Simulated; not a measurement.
# Preparing AlN (P6_3mc) as a host crystal

Aim: the runs on the perfect crystal AlN (P6_3mc) that a defect calculation needs first.

Method: plane-wave PAW DFT, PBE; relaxation of the defect-free supercell from random displacements, a test of the host's stability.

The cell holds 128 atoms: 64 Al and 64 N. Its edges and angles: a = 14.775 Å, b = 14.775 Å, c = 11.829 Å, α = 125.2°, β = 125.2°, γ = 94.4°.

| Item | Value |
| --- | --- |
| symmetric supercell less the displaced and relaxed one | 0.000 eV |

**Reading.** The energy fell by 9.093 eV from the randomly displaced start; the atoms end within 0.005 Å of the sites as typed, once the mean shift is taken out. The displaced cell ends within 0.01 eV of the symmetric one, so no lower structure shows in this supercell. All at zero temperature.

What was the input of the first run?

A: The input that was run:

pristine.rattled/input.yaml

```yaml
crystal:
  lattice:
    - [-9.3906786318, 5.4217108359, 10.0359608264]
    - [9.3906786318, -5.4217108359, 10.0359608264]
    - [3.1302262106, 5.4217108359, -10.0359608264]
  atoms:
    - { symbol: Al, position: [0.2076389452, 0.0409722786, 0.0] }
    - { symbol: Al, position: [0.2076389452, 0.2909722786, 0.25] }
    - { symbol: Al, position: [0.4576389452, 0.0409722786, 0.25] }
    - { symbol: Al, position: [0.4576389452, 0.2909722786, 0.0] }
    - { symbol: Al, position: [0.1659722786, 0.0826389452, 0.25] }
    - { symbol: Al, position: [0.1659722786, 0.3326389452, 0.0] }
    - { symbol: Al, position: [0.4159722786, 0.0826389452, 0.0] }
    - { symbol: Al, position: [0.4159722786, 0.3326389452, 0.25] }
    - { symbol: "N", position: [0.0113610548, 0.1780277214, 0.0] }
    - { symbol: "N", position: [0.0113610548, 0.4280277214, 0.25] }
    - { symbol: "N", position: [0.2613610548, 0.1780277214, 0.25] }
    - { symbol: "N", position: [0.2613610548, 0.4280277214, 0.0] }
    - { symbol: "N", position: [0.0530277214, 0.1363610548, 0.25] }
    - { symbol: "N", position: [0.0530277214, 0.3863610548, 0.0] }
    - { symbol: "N", position: [0.3030277214, 0.1363610548, 0.0] }
    - { symbol: "N", position: [0.3030277214, 0.3863610548, 0.25] }
    - { symbol: Al, position: [0.2076389452, 0.0409722786, 0.5] }
    - { symbol: Al, position: [0.2076389452, 0.2909722786, 0.75] }
    - { symbol: Al, position: [0.4576389452, 0.0409722786, 0.75] }
    - { symbol: Al, position: [0.4576389452, 0.2909722786, 0.5] }
    - { symbol: Al, position: [0.1659722786, 0.0826389452, 0.75] }
    - { symbol: Al, position: [0.1659722786, 0.3326389452, 0.5] }
    - { symbol: Al, position: [0.4159722786, 0.0826389452, 0.5] }
    - { symbol: Al, position: [0.4159722786, 0.3326389452, 0.75] }
    - { symbol: "N", position: [0.0113610548, 0.1780277214, 0.5] }
    - { symbol: "N", position: [0.0113610548, 0.4280277214, 0.75] }
    - { symbol: "N", position: [0.2613610548, 0.1780277214, 0.75] }
    - { symbol: "N", position: [0.2613610548, 0.4280277214, 0.5] }
    - { symbol: "N", position: [0.0530277214, 0.1363610548, 0.75] }
    - { symbol: "N", position: [0.0530277214, 0.3863610548, 0.5] }
    - { symbol: "N", position: [0.3030277214, 0.1363610548, 0.5] }
    - { symbol: "N", position: [0.3030277214, 0.3863610548, 0.75] }
    - { symbol: Al, position: [0.2076389452, 0.5409722786, 0.0] }
    - { symbol: Al, position: [0.2076389452, 0.7909722786, 0.25] }
    - { symbol: Al, position: [0.4576389452, 0.5409722786, 0.25] }
    - { symbol: Al, position: [0.4576389452, 0.7909722786, 0.0] }
    - { symbol: Al, position: [0.1659722786, 0.5826389452, 0.25] }
    - { symbol: Al, position: [0.1659722786, 0.8326389452, 0.0] }
    - { symbol: Al, position: [0.4159722786, 0.5826389452, 0.0] }
    - { symbol: Al, position: [0.4159722786, 0.8326389452, 0.25] }
    - { symbol: "N", position: [0.0113610548, 0.6780277214, 0.0] }
    - { symbol: "N", position: [0.0113610548, 0.9280277214, 0.25] }
    - { symbol: "N", position: [0.2613610548, 0.6780277214, 0.25] }
    - { symbol: "N", position: [0.2613610548, 0.9280277214, 0.0] }
    - { symbol: "N", position: [0.0530277214, 0.6363610548, 0.25] }
    - { symbol: "N", position: [0.0530277214, 0.8863610548, 0.0] }
    - { symbol: "N", position: [0.3030277214, 0.6363610548, 0.0] }
    - { symbol: "N", position: [0.3030277214, 0.8863610548, 0.25] }
    - { symbol: Al, position: [0.2076389452, 0.5409722786, 0.5] }
    - { symbol: Al, position: [0.2076389452, 0.7909722786, 0.75] }
    - { symbol: Al, position: [0.4576389452, 0.5409722786, 0.75] }
    - { symbol: Al, position: [0.4576389452, 0.7909722786, 0.5] }
    - { symbol: Al, position: [0.1659722786, 0.5826389452, 0.75] }
    - { symbol: Al, position: [0.1659722786, 0.8326389452, 0.5] }
    - { symbol: Al, position: [0.4159722786, 0.5826389452, 0.5] }
    - { symbol: Al, position: [0.4159722786, 0.8326389452, 0.75] }
    - { symbol: "N", position: [0.0113610548, 0.6780277214, 0.5] }
    - { symbol: "N", position: [0.0113610548, 0.9280277214, 0.75] }
    - { symbol: "N", position: [0.2613610548, 0.6780277214, 0.75] }
    - { symbol: "N", position: [0.2613610548, 0.9280277214, 0.5] }
    - { symbol: "N", position: [0.0530277214, 0.6363610548, 0.75] }
    - { symbol: "N", position: [0.0530277214, 0.8863610548, 0.5] }
    - { symbol: "N", position: [0.3030277214, 0.6363610548, 0.5] }
    - { symbol: "N", position: [0.3030277214, 0.8863610548, 0.75] }
    - { symbol: Al, position: [0.7076389452, 0.0409722786, 0.0] }
    - { symbol: Al, position: [0.7076389452, 0.2909722786, 0.25] }
    - { symbol: Al, position: [0.9576389452, 0.0409722786, 0.25] }
    - { symbol: Al, position: [0.9576389452, 0.2909722786, 0.0] }
    - { symbol: Al, position: [0.6659722786, 0.0826389452, 0.25] }
    - { symbol: Al, position: [0.6659722786, 0.3326389452, 0.0] }
    - { symbol: Al, position: [0.9159722786, 0.0826389452, 0.0] }
    - { symbol: Al, position: [0.9159722786, 0.3326389452, 0.25] }
    - { symbol: "N", position: [0.5113610548, 0.1780277214, 0.0] }
    - { symbol: "N", position: [0.5113610548, 0.4280277214, 0.25] }
    - { symbol: "N", position: [0.7613610548, 0.1780277214, 0.25] }
    - { symbol: "N", position: [0.7613610548, 0.4280277214, 0.0] }
    - { symbol: "N", position: [0.5530277214, 0.1363610548, 0.25] }
    - { symbol: "N", position: [0.5530277214, 0.3863610548, 0.0] }
    - { symbol: "N", position: [0.8030277214, 0.1363610548, 0.0] }
    - { symbol: "N", position: [0.8030277214, 0.3863610548, 0.25] }
    - { symbol: Al, position: [0.7076389452, 0.0409722786, 0.5] }
    - { symbol: Al, position: [0.7076389452, 0.2909722786, 0.75] }
    - { symbol: Al, position: [0.9576389452, 0.0409722786, 0.75] }
    - { symbol: Al, position: [0.9576389452, 0.2909722786, 0.5] }
    - { symbol: Al, position: [0.6659722786, 0.0826389452, 0.75] }
    - { symbol: Al, position: [0.6659722786, 0.3326389452, 0.5] }
    - { symbol: Al, position: [0.9159722786, 0.0826389452, 0.5] }
    - { symbol: Al, position: [0.9159722786, 0.3326389452, 0.75] }
    - { symbol: "N", position: [0.5113610548, 0.1780277214, 0.5] }
    - { symbol: "N", position: [0.5113610548, 0.4280277214, 0.75] }
    - { symbol: "N", position: [0.7613610548, 0.1780277214, 0.75] }
    - { symbol: "N", position: [0.7613610548, 0.4280277214, 0.5] }
    - { symbol: "N", position: [0.5530277214, 0.1363610548, 0.75] }
    - { symbol: "N", position: [0.5530277214, 0.3863610548, 0.5] }
    - { symbol: "N", position: [0.8030277214, 0.1363610548, 0.5] }
    - { symbol: "N", position: [0.8030277214, 0.3863610548, 0.75] }
    - { symbol: Al, position: [0.7076389452, 0.5409722786, 0.0] }
    - { symbol: Al, position: [0.7076389452, 0.7909722786, 0.25] }
    - { symbol: Al, position: [0.9576389452, 0.5409722786, 0.25] }
    - { symbol: Al, position: [0.9576389452, 0.7909722786, 0.0] }
    - { symbol: Al, position: [0.6659722786, 0.5826389452, 0.25] }
    - { symbol: Al, position: [0.6659722786, 0.8326389452, 0.0] }
    - { symbol: Al, position: [0.9159722786, 0.5826389452, 0.0] }
    - { symbol: Al, position: [0.9159722786, 0.8326389452, 0.25] }
    - { symbol: "N", position: [0.5113610548, 0.6780277214, 0.0] }
    - { symbol: "N", position: [0.5113610548, 0.9280277214, 0.25] }
    - { symbol: "N", position: [0.7613610548, 0.6780277214, 0.25] }
    - { symbol: "N", position: [0.7613610548, 0.9280277214, 0.0] }
    - { symbol: "N", position: [0.5530277214, 0.6363610548, 0.25] }
    - { symbol: "N", position: [0.5530277214, 0.8863610548, 0.0] }
    - { symbol: "N", position: [0.8030277214, 0.6363610548, 0.0] }
    - { symbol: "N", position: [0.8030277214, 0.8863610548, 0.25] }
    - { symbol: Al, position: [0.7076389452, 0.5409722786, 0.5] }
    - { symbol: Al, position: [0.7076389452, 0.7909722786, 0.75] }
    - { symbol: Al, position: [0.9576389452, 0.5409722786, 0.75] }
    - { symbol: Al, position: [0.9576389452, 0.7909722786, 0.5] }
    - { symbol: Al, position: [0.6659722786, 0.5826389452, 0.75] }
    - { symbol: Al, position: [0.6659722786, 0.8326389452, 0.5] }
    - { symbol: Al, position: [0.9159722786, 0.5826389452, 0.5] }
    - { symbol: Al, position: [0.9159722786, 0.8326389452, 0.75] }
    - { symbol: "N", position: [0.5113610548, 0.6780277214, 0.5] }
    - { symbol: "N", position: [0.5113610548, 0.9280277214, 0.75] }
    - { symbol: "N", position: [0.7613610548, 0.6780277214, 0.75] }
    - { symbol: "N", position: [0.7613610548, 0.9280277214, 0.5] }
    - { symbol: "N", position: [0.5530277214, 0.6363610548, 0.75] }
    - { symbol: "N", position: [0.5530277214, 0.8863610548, 0.5] }
    - { symbol: "N", position: [0.8030277214, 0.6363610548, 0.5] }
    - { symbol: "N", position: [0.8030277214, 0.8863610548, 0.75] }
basis:
  ecutwfc: 420
  xc_grid: 2
hamiltonian:
  xc: pbe
kpoints:
  mp_grid: { grid: [1, 1, 1] }
scf:
  occupations: { method: fermi_dirac, width: 0.01 }
  max_iter: 80
output:
  forces: true
relax:
  f_tol: 0.01
  max_steps: 120
  random_displacement: { amplitude: 0.08, seed: 57 }
checkpoint:
  write: "../pristine.rattled.run"
  compress: false
  write_wavefunctions: false
  write_every: 100000
```

Started as:

```console
dft run input.yaml --threads 4 --pin off --max-ram 7536MiB --backend cpu --events-out ev --progress --plain --runs-dir out
```

The run (relaxation of atoms, PBE, AlN, 128 atoms, k-mesh 1×1×1, cutoff 420 eV) took 2.4 min on 4 threads of Arm Neoverse N1, shared host.

[Logs are printed without paths, hosts, clocks, repeated set-up lines and the standing remarks that a program may print on its own settings, such as how far it seeks lower states.]

[Hosts, paths, dates, database ids (printed as entryN), source tags and the programs' standing remarks are cut or masked in the printed files.]

[Runs of the host that timed out are not shown.]

[For some hosts the program warned that the k-mesh of the response run may be too coarse for force constants and the static dielectric constant; such warnings are not always shown.]
